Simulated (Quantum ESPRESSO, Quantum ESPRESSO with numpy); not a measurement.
# BN (4H polytype, cell built by hand): band edges, effective masses and transport, part 6 of 7

Aim: where do the bands of BN (4H polytype, cell built by hand) have their extrema, how heavy are electrons and holes, and what Seebeck coefficient follows?

Quantum ESPRESSO 7.5; DFT PBEsol, scalar-relativistic, plane waves, GBRV ultrasoft pseudopotentials.

So far, gap on the ground-state mesh (eV): step 2 (a first look on a coarse mesh) 5.51; step 3 (relaxation) 5.48. The relaxed cell has a = 2.546, c = 8.370 Å (conventional setting).

## Step 7: Curvature at the band edges

Central differences along 13 directions give the curvature at each extremum. Two step lengths are used, which the caption names.

Contents of bands.in:

```
 &control
  verbosity = 'high'
    calculation='bands',
    prefix='x',
    outdir='./tmp',
    pseudo_dir='./pseudo',
 /
 &system
  nbnd = 30
    ibrav=0,
    nat=8,
    ntyp=2,
    ecutwfc=45.0,
    ecutrho=270.0,
    occupations='fixed',
 /
 &electrons
  diago_full_acc = .true.
  diago_thr_init = 1.0d-9
    conv_thr=1.0d-12,
    mixing_beta=0.7,
    electron_maxstep=100,
 /
ATOMIC_SPECIES
 B      10.8100  B.upf
 N      14.0070  N.upf
CELL_PARAMETERS angstrom
     2.546336207    0.000000000    0.000000000
    -1.273168104    2.205191841    0.000000000
     0.000000000    0.000000000    8.369855289
ATOMIC_POSITIONS crystal
 B      0.666666667   0.333333333  -0.000292014
 B      0.000000000   0.000000000   0.250395765
 B      0.333333333   0.666666667   0.499707986
 B      0.000000000   0.000000000   0.750395765
 N      0.666666667   0.333333333   0.187913183
 N      0.000000000   0.000000000   0.436983066
 N      0.333333333   0.666666667   0.687913183
 N      0.000000000   0.000000000   0.936983066
K_POINTS crystal
 106
   0.000000000 -0.500000000  0.000000000 1
   0.016210480 -0.508105240  0.000000000 1
   0.000000000 -0.485961313  0.000000000 1
   0.000000000 -0.500000000  0.053284154 1
   0.011462540 -0.495804419  0.000000000 1
   0.011462540 -0.515658121  0.000000000 1
   0.011462540 -0.505731270  0.037677586 1
   0.011462540 -0.505731270 -0.037677586 1
      [... 98 more points cut here ...]
```

Run with:

```bash
$ OMP_NUM_THREADS=1 mpirun -n 4 pw.x -nk 4 -in bands.in > bands.out
```

The program printed:

```text
[banner, memory and clock lines left out]
Program PWSCF v.7.5

     Atomic positions and unit cell read from directory:
     ./tmp/x.save/

     Message from routine setup:
     using ibrav=0 with symmetry is DISCOURAGED, use correct ibrav instead

     G-vector sticks info

     bravais-lattice index     =            0
     lattice parameter (alat)  =       4.8119  a.u.
     unit-cell volume          =     317.1587 (a.u.)^3
     number of atoms/cell      =            8
     number of atomic types    =            2
     number of electrons       =        32.00
     number of Kohn-Sham states=           30
     kinetic-energy cutoff     =      45.0000  Ry
     charge density cutoff     =     270.0000  Ry
     Exchange-correlation= SLA  PW   PSX  PSC
                           (   1   4  10   8   0   0   0)

     celldm(1)=   4.811878  celldm(2)=   0.000000  celldm(3)=   0.000000
     celldm(4)=   0.000000  celldm(5)=   0.000000  celldm(6)=   0.000000

     crystal axes: (cart. coord. in units of alat)
               a(1) = (   1.000000   0.000000   0.000000 )
               a(2) = (  -0.500000   0.866025   0.000000 )
               a(3) = (   0.000000   0.000000   3.287019 )

     reciprocal axes: (cart. coord. in units 2 pi/alat)
               b(1) = (  1.000000  0.577350 -0.000000 )
               b(2) = (  0.000000  1.154701  0.000000 )
               b(3) = (  0.000000 -0.000000  0.304227 )

     PseudoPot. # 1 for B  read from file:
     ./pseudo/B.upf
     Pseudo is Ultrasoft + core correction, Zval =  3.0
     Using radial grid of  781 points,  4 beta functions with:
                l(1) =   0
                l(2) =   0
                l(3) =   1
                l(4) =   1
     Q(r) pseudized with  8 coefficients,  rinner =    1.100   1.100   1.100

     PseudoPot. # 2 for N  read from file:
     ./pseudo/N.upf
     Pseudo is Ultrasoft + core correction, Zval =  5.0
     Using radial grid of  729 points,  4 beta functions with:
                l(1) =   0
                l(2) =   0
                l(3) =   1
                l(4) =   1
     Q(r) pseudized with  8 coefficients,  rinner =    0.900   0.900   0.900

     atomic species   valence    mass     pseudopotential
     B                 3.00    10.81000     B ( 1.00)
     N                 5.00    14.00700     N ( 1.00)

     12 Sym. Ops. (no inversion) found ( 6 have fractional translation)

   Cartesian axes

     site n.     atom                  positions (alat units)
         1        B      tau(   1) = (   0.5000000   0.2886751  -0.0009599  )
         2        B      tau(   2) = (   0.0000000   0.0000000   0.8230556  )
         3        B      tau(   3) = (  -0.0000000   0.5773503   1.6425496  )
         4        B      tau(   4) = (   0.0000000   0.0000000   2.4665651  )
         5        N      tau(   5) = (   0.5000000   0.2886751   0.6176742  )
         6        N      tau(   6) = (   0.0000000   0.0000000   1.4363716  )
         7        N      tau(   7) = (  -0.0000000   0.5773503   2.2611836  )
         8        N      tau(   8) = (   0.0000000   0.0000000   3.0798811  )

   Crystallographic axes

     site n.     atom                  positions (cryst. coord.)
         1        B      tau(   1) = (  0.6666667  0.3333333 -0.0002920  )
         2        B      tau(   2) = (  0.0000000  0.0000000  0.2503958  )
         3        B      tau(   3) = (  0.3333333  0.6666667  0.4997080  )
         4        B      tau(   4) = (  0.0000000  0.0000000  0.7503958  )
         5        N      tau(   5) = (  0.6666667  0.3333333  0.1879132  )
         6        N      tau(   6) = (  0.0000000  0.0000000  0.4369831  )
         7        N      tau(   7) = (  0.3333333  0.6666667  0.6879132  )
         8        N      tau(   8) = (  0.0000000  0.0000000  0.9369831  )

     number of k points=   106
                       cart. coord. in units 2pi/alat
        k(    1) = (   0.0000000  -0.5773503   0.0000000), wk =   0.0188679
        k(    2) = (   0.0162105  -0.5773503   0.0000000), wk =   0.0188679
        k(    3) = (   0.0000000  -0.5611398   0.0000000), wk =   0.0188679
        k(    4) = (   0.0000000  -0.5773503   0.0162105), wk =   0.0188679
        k(    5) = (   0.0114625  -0.5658877   0.0000000), wk =   0.0188679
        k(    6) = (   0.0114625  -0.5888128   0.0000000), wk =   0.0188679
        [...]

                       cryst. coord.
        k(    1) = (   0.0000000  -0.5000000   0.0000000), wk =   0.0188679
        k(    2) = (   0.0162105  -0.5081052   0.0000000), wk =   0.0188679
        k(    3) = (   0.0000000  -0.4859613   0.0000000), wk =   0.0188679
        k(    4) = (   0.0000000  -0.5000000   0.0532842), wk =   0.0188679
        k(    5) = (   0.0114625  -0.4958044   0.0000000), wk =   0.0188679
        k(    6) = (   0.0114625  -0.5156581   0.0000000), wk =   0.0188679
        [...]

     Dense  grid:    23855 G-vectors     FFT dimensions: (  25,  25,  90)

     Smooth grid:    12913 G-vectors     FFT dimensions: (  24,  24,  72)

     Dynamical RAM for                 wfc:       0.74 MB

     Dynamical RAM for     wfc (w. buffer):       0.74 MB

     Dynamical RAM for           str. fact:       0.73 MB

     Dynamical RAM for           local pot:       0.00 MB

     Dynamical RAM for          nlocal pot:       1.58 MB

     Dynamical RAM for                qrad:       0.75 MB

     Dynamical RAM for          rho,v,vnew:       2.38 MB

     Dynamical RAM for           G-vectors:       1.46 MB

     Dynamical RAM for          h,s,v(r/c):       0.16 MB

     Dynamical RAM for          <psi|beta>:       0.03 MB

     Dynamical RAM for                 psi:       1.48 MB

     Dynamical RAM for                hpsi:       1.48 MB

     Dynamical RAM for                spsi:       1.48 MB

     Dynamical RAM for      wfcinit/wfcrot:       1.50 MB

     Dynamical RAM for           addusdens:       4.55 MB

     The potential is recalculated from file :
     ./tmp/x.save/charge-density

     Starting wfcs are   32 randomized atomic wfcs

     Band Structure Calculation
     Davidson diagonalization with overlap

     Computing kpt #:     1  of    27 on this pool

     Computing kpt #:     2  of    27 on this pool

     Computing kpt #:     3  of    27 on this pool

     Computing kpt #:     4  of    27 on this pool

     Computing kpt #:     5  of    27 on this pool

     Computing kpt #:     6  of    27 on this pool

     Computing kpt #:     7  of    27 on this pool

     Computing kpt #:     8  of    27 on this pool

     Computing kpt #:     9  of    27 on this pool

     Computing kpt #:    10  of    27 on this pool

     Computing kpt #:    11  of    27 on this pool

     Computing kpt #:    12  of    27 on this pool

     Computing kpt #:    13  of    27 on this pool

     Computing kpt #:    14  of    27 on this pool

     Computing kpt #:    15  of    27 on this pool

     Computing kpt #:    16  of    27 on this pool

[...]
Computing kpt #:    20  of    27 on this pool

     Computing kpt #:    21  of    27 on this pool

     Computing kpt #:    22  of    27 on this pool

     Computing kpt #:    23  of    27 on this pool

     Computing kpt #:    24  of    27 on this pool

     Computing kpt #:    25  of    27 on this pool

     Computing kpt #:    26  of    27 on this pool

     Computing kpt #:    27  of    27 on this pool

     ethr =  1.00E-09,  avg # of iterations = 30.9

     End of band structure calculation

          k = 0.0000-0.5774 0.0000 (  1618 PWs)   bands (ev):

    -4.8930  -4.3161  -4.2310  -3.5199   0.6744   1.2339   2.6422   3.2778
     4.6735   5.7837   6.2821   7.4984   7.5626   7.7583   8.6435   9.2431
    16.6536  17.0295  19.2047  20.6811  21.0869  21.2689  21.9048  23.4421
    24.8821  25.3318  25.5526  25.6369  25.7165  27.9962

          k = 0.0162-0.5774 0.0000 (  1626 PWs)   bands (ev):

    -4.8896  -4.3132  -4.2284  -3.5181   0.6786   1.2380   2.6449   3.2801
     4.6772   5.7830   6.2616   7.4671   7.5266   7.7891   8.6393   9.2249
    16.6706  17.0550  19.2312  20.6908  21.0799  21.2823  21.8882  23.4861
    24.8426  25.3382  25.4019  25.6976  25.8236  27.9994

          k = 0.0000-0.5611 0.0000 (  1620 PWs)   bands (ev):

    -4.9285  -4.3152  -4.2445  -3.5117   0.6927   1.2540   2.6359   3.3108
     4.6353   5.8188   6.2861   7.5022   7.5664   7.7546   8.6447   9.2465
    16.6615  17.0353  19.2059  20.6870  21.0796  21.2853  21.9046  23.4475
    24.8733  25.2533  25.6326  25.6389  25.7118  27.9890

          k = 0.0000-0.5774 0.0162 (  1616 PWs)   bands (ev):

    -4.8908  -4.3413  -4.2052  -3.5234   0.6813   1.2389   2.6244   3.2590
     4.6997   5.8012   6.2859   7.4089   7.6551   7.7480   8.6300   9.2356
    16.6656  17.0337  19.2025  20.6853  21.0668  21.2839  21.9189  23.4404
    24.7498  25.3459  25.3717  25.6794  25.9805  27.9868

     [... levels at further points cut ...]
          k = 0.0070-0.0070-0.0070 (  1605 PWs)   bands (ev):

    -9.1037  -7.6957  -7.5461  -4.8441   0.3488   5.4617   5.8142   9.2256
     9.2301  10.0556  10.0602  10.1842  10.1884  11.1461  11.2833  11.2882
    19.8547  19.8611  20.0170  20.5936  20.9674  20.9756  21.1312  21.2051
    21.8193  21.8288  21.8316  22.5749  22.5806  24.4749

     XML data file, pseudopotentials, collected wavefunctions
```

It took 16 s on 4 MPI ranks of Arm Neoverse V1, shared host; peak memory 0.09 GiB.

This step gave:

```yaml
gap: 5.363 eV
least_direct_gap_at_the_extrema: 7.411 eV
```

Principal masses from central differences at 0.008 and 0.03 1/Å; none where several bands meet, where no mass tensor could be fitted or where the gap at the point is too small for a parabola; 0.04 and 0.08 1/Å away from Γ, extrapolated to zero step, since the plane-wave count jumps with k. Band extrema:

| band | point | k1 | k2 | k3 | valleys in the zone | degeneracy | E - E_VBM (eV) | direct gap there (eV) | m1 (m_e) | m2 (m_e) | m3 (m_e) | DOS mass of one valley (m_e) | conductivity mass (m_e) | non-parabolicity (1/eV) |
| --- | --- | --- | --- | --- | --- | --- | --- | --- | --- | --- | --- | --- | --- | --- |
| conduction | M | 0 | 0.5 | 0 | 3 | 1 | 5.363 | 7.411 | 0.357 | 0.505 | 0.775 | 0.519 | 0.494 | - |
| valence | Γ | 0 | 0 | 0 | 1 | 2 | 0 | 8.566 | - | - | - | - | - | - |

Cartesian directions of the cell. Directional masses, by row:

| band | point | branch from the edge | offset from the edge (eV) | m along 100 (m_e) | m along 010 (m_e) | m along 001 (m_e) | m along 110 (m_e) | m along 101 (m_e) | m along 011 (m_e) | m along 111 (m_e) |
| --- | --- | --- | --- | --- | --- | --- | --- | --- | --- | --- |
| conduction | M | 1 | 0 | 0.357 | 0.775 | 0.505 | 0.489 | 0.418 | 0.611 | 0.494 |
| valence | Γ | 1 | 0 | 1.49 | 1.5 | 1.26 | 1.5 | 1.37 | 1.37 | 1.41 |
| valence | Γ | 2 | 0 | 0.353 | 0.353 | 1.26 | 0.353 | 0.551 | 0.551 | 0.464 |

Band alignment, in eV, zero at the valence-band maximum:

|  | energy (eV) |
| --- | --- |
| conduction M | 5.36 |
| valence Γ | 0.00 |
| valence Γ | 0.00 |

The refined gap is 5.363 eV, 121 meV under the value on the ground-state mesh, which misses an extremum.

## Step 8: Boltzmann transport at constant relaxation time

Boltzmann transport with one relaxation time: doping only moves the chemical potential, and τ drops out of the Seebeck and Hall coefficients.

This step: DFT PBEsol, scalar-relativistic, plane waves, GBRV ultrasoft pseudopotentials (Quantum ESPRESSO with numpy post-processing).

This step gave:

```
hole density-of-states mass at 300 K     : 1.52 m_e, all valleys
electron density-of-states mass at 300 K : 1.09 m_e, all valleys; rough where light
gap used                                 : 5.363 eV
```

(Part 6 of 7 ends here.)

[Launcher and loader lines and one remark on files are left out of these logs.]

[Logs are printed without paths, hosts, clocks, repeated set-up lines and the standing remarks that a program may print on its own settings, such as how far it seeks lower states.]

[Hosts, paths, dates, database ids (printed as entryN), source tags and the programs' standing remarks are cut or masked in the printed files.]
